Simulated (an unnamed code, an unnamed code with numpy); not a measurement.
## InP: Seebeck coefficient, 300 K against p-type doping, fitted and tested on a withheld row

System: InP, 1 In and 1 P in the cell, space group F-43m. Cell as run: a = 4.177, b = 4.177, c = 4.177 Å, angles 60.0, 60.0, 60.0°, 2 atoms. From the study “InP: band edges, effective masses and transport”.

Method: DFT r2SCAN, scalar-relativistic, plane waves, PAW; PAW set soft_1 (unnamed code). Settings shared by all rows: cutoff 500 eV. The valence top is 3-fold degenerate, so holes have several branches whose masses depend on direction. Spin–orbit coupling, left out here, would split a branch off, which lowers the hole density of states and the p-type Seebeck coefficient. Semilocal functionals usually give gaps that are too small, and light masses that are too light along with them. Spin–orbit coupling is left out, which can shift and split bands of the heavier elements.

Boltzmann transport in rigid bands with a constant relaxation time, without phonon drag. Mean of the diagonal.

Computed values, one withheld:

```
p-type doping (cm⁻³)  Seebeck coefficient, 300 K (μV/K)
            1.000e17                              755.4
            1.000e18                              557.1
            3.000e18                                  ?
            1.000e19                              360.4
            3.000e19                              268.9
            1.000e20                              172.7
            3.000e20                               93.1
            1.000e21                               44.0
```

Fit the rows given and predict the Seebeck coefficient, 300 K at p-type doping = 3.000e18 cm⁻³.

**Law.** For a non-degenerate semiconductor the Seebeck coefficient moves by (k/e) ln 10 = 198 μV/K for each decade of carriers, a straight line in log10 n. Only rows with |S| over 200 μV/K (a picked bound, near the onset of degeneracy) and past any maximum of |S| are used. In symbols, S = c0 + c1 log10 n, with Seebeck coefficient, 300 K in μV/K.

**Fit.** Least squares on 4 rows: the means are 18.3693 for log10 n and 485.45 for the value; the sums about the means are Sxx = 3.63615 and Sxy = -714.844. So c1 = Sxy/Sxx = -196.594 and c0 = 485.45 − c1 × 18.3693 = 4096.73.

```
p-type doping (cm⁻³)  log10 n  computed     fit  computed − fit
            1.000e17       17     755.4  754.63            0.77
            1.000e18       18     557.1  558.04           -0.94
            1.000e19       19     360.4  361.44           -1.04
            3.000e19   19.477     268.9  267.67            1.23
```

The slope is -197 μV/K a decade, 99 % of the non-degenerate 198.

**Prediction.** At p-type doping = 3.000e18 cm⁻³, log10 n = 18.477, so the law predicts 464.26 μV/K. The computed value is 462.8 μV/K, 1.46 below the prediction (0.3 % of it). The row lies between fitted rows, so this is an interpolation. The miss is 1.4 times the rms residual of the fit, 1.01.

Measured cost of this study's runs, whether or not they are used above (unnamed code, r2SCAN, InP, 2 atoms, cutoff 500 eV), all on 4 threads of Arm Neoverse V1, shared host:

| run | k-mesh | dense mesh | runs | wall time |
| --- | --- | --- | --- | --- |
| SCF | 6×6×6 | – | 1 | 1.3 s |
| cell relaxation | 8×8×8 | – | 2 | 4.3 to 7.5 s each |
| SCF, dense-mesh levels and bands, from a saved state | 8×8×8 | 18×18×18 | 1 | 8.4 s |
| SCF and states at listed k-points, from a saved state | 8×8×8 | – | 1 | 6.3 s |

Each time is that of one step. Some steps read the files of earlier runs, which need not all be listed here.

[Launcher and loader lines and one remark on files are left out of these logs.]

[Logs are printed without paths, hosts, clocks, repeated set-up lines and the standing remarks that a program may print on its own settings, such as how far it seeks lower states.]

[Hosts, paths, dates, database ids (printed as entryN), source tags and the programs' standing remarks are cut or masked in the printed files.]
